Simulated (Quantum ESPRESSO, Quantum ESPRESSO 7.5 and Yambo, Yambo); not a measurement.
# MoS2 (2H monolayer): Bethe-Salpeter spectra with Yambo

Wanted: excitons and ε₂ of MoS2 (2H monolayer), with cost.

Main program and level: Quantum ESPRESSO 7.5 and Yambo 5.3.0; PBE and many-body steps on it, plane waves.

## 1. Set-up

The cell holds 3 atoms: 1 Mo and 2 S. Cell: a = 3.185 Å, b = 3.185 Å, c = 16.000 Å, α = 90.0°, β = 90.0°, γ = 120.0°. Vacuum lies along c.

The structure was relaxed with PBE. The runs that relaxed it are not among those shown.

## 2. Empty states on the mesh, 6×6×1 mesh, 79 bands

This step: Quantum ESPRESSO 7.5; DFT, PBE, plane waves, norm-conserving pseudopotentials.

The sums over transitions need many empty states on a uniform mesh; this step solves for them.

pw.in

```
&control
  calculation = 'nscf'
  prefix = 'x'
  outdir = 'o'
  pseudo_dir = 'pseudo'
/
&system
  ibrav = 0
  nat = 3
  ntyp = 2
  ecutwfc = 72.0
  nbnd = 79
  force_symmorphic = .true.
/
&electrons
  conv_thr = 1e-9
  electron_maxstep = 80
  diago_full_acc = .true.
  diago_thr_init = 5e-6
/
ATOMIC_SPECIES
  Mo 95.95 Mo.upf
  S 32.06 S.upf
CELL_PARAMETERS angstrom
  3.1851871491 0.0000000002 0.0000000000
  -1.5925935747 2.7584529868 0.0000000000
  0.0000000000 0.0000000000 16.0000000000
ATOMIC_POSITIONS crystal
  Mo 0.3333333333 0.6666666667 0.5000000000
  S 0.6666666667 0.3333333333 0.5976878827
  S 0.6666666667 0.3333333333 0.4023121173
K_POINTS automatic
  6 6 1 0 0 0
```

Run with:

```
OMP_NUM_THREADS=1 mpirun -n 8 pw.x -nk 4 -in pw.in > pw.out
```

The log of the run:

```text
Program PWSCF v.7.5 starts

     This program is part of the open-source Quantum ESPRESSO suite
     for quantum simulation of materials; please cite
         "P. Giannozzi et al., J. Phys.:Condens. Matter 21 395502 (2009);
         "P. Giannozzi et al., J. Phys.:Condens. Matter 29 465901 (2017);
         "P. Giannozzi et al., J. Chem. Phys. 152 154105 (2020);
     in publications or presentations arising from this work. More details at

     Atomic positions and unit cell read from directory:
     o/x.save/

     Message from routine setup:
[...]
26.1224  26.7360  26.7833  27.2192  27.3668  28.0212  28.6856  28.8617
    28.9901  29.3730  30.0102  30.6119  30.8733  30.8796  32.0416  32.0980
    32.1940  33.4459  33.6151  34.0432  34.1955  34.2871  34.7036

          k = 0.0000-0.5774 0.0000 (  9802 PWs)   bands (ev):

     [... further k-points ...]

     highest occupied, lowest unoccupied level (ev):     0.2653    1.9226

     XML data file, pseudopotentials, collected wavefunctions

=------------------------------------------------------------------------------=
   JOB DONE.
=------------------------------------------------------------------------------=
```

Wall time 11 s (8 MPI ranks of Arm Neoverse V2, shared host); peak memory 0.69 GiB.

Numbers from this step:

```yaml
gap: 1.657 eV
k_of_the_valence_top: 0, 0, 0
k_of_the_conduction_bottom: 0.3333, 0.3333, 0
least_direct_gap: 1.676 eV
k_points_computed: 7
lowest_point_of_the_top_converged_band_above_the_valence_top: 32.21 eV
```

On this mesh the gap is 1.657 eV.

The density comes from a self-consistent run that is not shown.

## 3. Conversion and set-up

This step: Yambo 5.3.0; conversion and set-up on PBE, plane waves, norm-conserving pseudopotentials.

The states are converted to the many-body program's format and the q mesh is built.

Run with:

```
(cd o/x.save; p2y > p2y.log; mv SAVE ../..); yambo > setup.log
```

The log of the run:

```text
 Yambo, version 5.3.0

 [02] CORE Variables Setup
 =========================

  [02.01] Unit cells
  ==================

  Cell kind             :  HCP
  Atoms in the cell     :  Mo  S
  number of Mo atoms    :  1
  number of S  atoms    :  2

  List of atomic masses
  Mass of Mo    :  95.95000
  Mass of S     :  32.06000

  List of atomic coordinates    : [cc]
  Mo1       : -0.48993E-09   3.4751       15.118      order 1
  S1       :   3.00957   1.73757  18.07146  order 2
  S2       :   3.00957   1.73757  12.16416  order 3

[...]
BZ  Q-points                                      :   36

 K/Q-points units:
 rlu = crystal or reduced units; cc = cartesian coordinates; iku = interal k-units

 Q [1]          [rlu]:  0.000000  0.000000  0.000000
 Q [2]          [rlu]: -0.13403E-16  0.16667       0.0000
 Q [3]          [rlu]: -0.26805E-16  0.33333       0.0000
 Q [4]          [rlu]:  0.40208E-16 -0.50000       0.0000
 Q [5]          [rlu]:  0.166667  0.166667  0.000000
 Q [6]          [rlu]:  0.166667  0.333333  0.000000
 Q [7]          [rlu]:  0.333333  0.333333  0.000000

  [03.01] X indexes
  =================

   [03.01.01] Sigma indexes
   ========================

 [06] Game Over & Game summary
```

## 4. Screening and self-energy, 6×6×1 mesh, 79 bands, screening to 108.8 eV

G0W0 replaces the xc potential by the self-energy, built once from these orbitals. Only a window of levels is corrected, while the sums run over the empty bands that the input names.

This step: G0W0 on PBE, plane waves, norm-conserving pseudopotentials.

gw1.in

```
HF_and_locXC
gw0
dyson
ppa
em1d
rim_cut
rim_w
RandQpts= 3000000
RandGvec= 100 RL
CUTGeo= "slab z"
RandGvecW= 9 RL
EXXRLvcs= 72 Ry
VXCRLvcs= 288 Ry
Chimod= "HARTREE"
% BndsRnXp
 1 | 79 |
%
NGsBlkXp= 8 Ry
% LongDrXp
 1 | 1 | 0 |
%
% GbndRnge
 1 | 79 |
%
DysSolver= "n"
ExtendOut
PPAPntXp= 27.21138 eV
% QPkrange
 1 | 1 | 12 | 15 |
 7 | 7 | 12 | 15 |
%
```

Run with:

```
OMP_NUM_THREADS=2 mpirun -n 4 yambo -F gw1.in -J gw1 -C gw1 > gw1.log
```

The log of the run:

```text
 Yambo, version 5.3.0

 [02] CORE Variables Setup
 =========================

  [... cell, symmetries and grids as in the set-up ...]

  [02.05] Energies & Occupations
  ==============================

  [X] === General ===
  [X] Electronic Temperature                        :  0.000000  0.000000 [eV K]
  [X] Bosonic    Temperature                        :  0.000000  0.000000 [eV K]
  [X] Finite Temperature mode                       : no
  [X] El. density                                   :  0.18495E+24 [cm-3]
[...]
QP @ state[ 1 ] b range                          :  12  15
  QP @ state[ 2 ] K range                          :   7   7
  QP @ state[ 2 ] b range                          :  12  15
  GF energies kind                                 : Perdew, Burke & Ernzerhof(X)+Perdew, Burke & Ernzerhof(C)
  GF WF`s kind                                     : Perdew, Burke & Ernzerhof(X)+Perdew, Burke & Ernzerhof(C)
  Xs energies kind                                 : Perdew, Burke & Ernzerhof(X)+Perdew, Burke & Ernzerhof(C)
  Xs WF`s kind                                     : Perdew, Burke & Ernzerhof(X)+Perdew, Burke & Ernzerhof(C)

 [14] Game Over & Game summary
```

Numbers from this step:

| Property | Result |
| --- | --- |
| G0W0 gap on the points computed | 2.603 eV |
| starting gap on the mesh | 1.657 eV |
| k of the valence top | 0.3333, 0.3333, 0 |
| k of the conduction bottom | 0.3333, 0.3333, 0 |
| least direct G0W0 gap on the computed points | 2.603 eV |

The gap on the mesh goes from 1.66 eV to 2.60 eV, a correction of +0.95 eV.

The gap opens by 0.946 eV; the next steps shift the empty bands rigidly by 0.927 eV, the correction at the start's least direct gap.

## 5. Empty states on the mesh, 6×6×1 mesh, 29 bands

This step: Quantum ESPRESSO 7.5; DFT, PBE, plane waves, norm-conserving pseudopotentials.

pw.in: that of step 2 with these lines changed.

```diff
@@ -11,3 +11,3 @@
   ecutwfc = 72.0
-  nbnd = 79
+  nbnd = 29
   force_symmorphic = .true.
```

Run with:

```
OMP_NUM_THREADS=1 mpirun -n 8 pw.x -nk 4 -in pw.in > pw.out
```

The log of the run:

```text
[banner, memory and clock lines left out]
Program PWSCF v.7.5 starts

     Atomic positions and unit cell read from directory:
     o/x.save/

     Message from routine setup:
     using ibrav=0 with symmetry is DISCOURAGED, use correct ibrav instead

     bravais-lattice index     =            0
     lattice parameter (alat)  =       6.0191  a.u.
     unit-cell volume          =     948.6743 (a.u.)^3
     number of atoms/cell      =            3
     number of atomic types    =            2
     number of electrons       =        26.00
[...]
11.0147  11.0147  13.0241  13.0241  13.0998

          k =-0.0000 0.1925 0.0000 (  9742 PWs)   bands (ev):

[...]
11.3998  11.6210  12.1925  12.7071  13.2738

          k =-0.0000 0.3849 0.0000 (  9806 PWs)   bands (ev):

[...]
-3.6242  -2.5754  -1.3498  -1.1042  -0.6972   2.4697   2.5972   3.6450
     4.3358   7.4444   7.7817   8.0982   8.8159   8.8417  10.1063  10.7133
    11.9087  12.0821  12.5368  13.0027  14.5307

          k = 0.0000-0.5774 0.0000 (  9802 PWs)   bands (ev):

     [... further k-points ...]

     highest occupied, lowest unoccupied level (ev):     0.2653    1.9226

     XML data file, pseudopotentials, collected wavefunctions
```

Wall time 3.5 s (8 MPI ranks); peak memory 0.51 GiB.

Numbers from this step:

```
gap                                                           : 1.657 eV
k of the valence top                                          : 0, 0, 0
k of the conduction bottom                                    : 0.3333, 0.3333, 0
least direct gap                                              : 1.676 eV
k points computed                                             : 7
lowest point of the top converged band, above the valence top : 12.38 eV
```

On this mesh the gap is 1.657 eV.

## 6. Conversion and set-up

This step: Yambo 5.3.0; conversion and set-up on PBE, plane waves, norm-conserving pseudopotentials.

Run with:

```
(cd o/x.save; p2y > p2y.log; mv SAVE ../..); yambo > setup.log
```

The log of the run:

```text
 Yambo, version 5.3.0

 [02] CORE Variables Setup
 =========================

  [02.01] Unit cells
  ==================

  Cell kind             :  HCP
  Atoms in the cell     :  Mo  S
  number of Mo atoms    :  1
  number of S  atoms    :  2

  List of atomic masses
  Mass of Mo    :  95.95000
  Mass of S     :  32.06000

  List of atomic coordinates    : [cc]
  Mo1       : -0.48993E-09   3.4751       15.118      order 1
  S1       :   3.00957   1.73757  18.07146  order 2
  S2       :   3.00957   1.73757  12.16416  order 3

[...]
BZ  Q-points                                      :   36

 K/Q-points units:
 rlu = crystal or reduced units; cc = cartesian coordinates; iku = interal k-units

 Q [1]          [rlu]:  0.000000  0.000000  0.000000
 Q [2]          [rlu]: -0.13403E-16  0.16667       0.0000
 Q [3]          [rlu]: -0.26805E-16  0.33333       0.0000
 Q [4]          [rlu]:  0.40208E-16 -0.50000       0.0000
 Q [5]          [rlu]:  0.166667  0.166667  0.000000
 Q [6]          [rlu]:  0.166667  0.333333  0.000000
 Q [7]          [rlu]:  0.333333  0.333333  0.000000

  [03.01] X indexes
  =================

   [03.01.01] Sigma indexes
   ========================

 [06] Game Over & Game summary
```

(Part 1 of 5 ends here.)

[Paths, hosts, dates, memory and timing lines, banners, echoed tables and standing remarks are left out of the program output.]

[Logs are printed without paths, hosts, clocks, repeated set-up lines and the standing remarks that a program may print on its own settings, such as how far it seeks lower states.]

[Runs of the session that timed out or met a known fault of the program may be left out.]

[Hosts, paths, dates, database ids (printed as entryN), source tags and the programs' standing remarks are cut or masked in the printed files.]
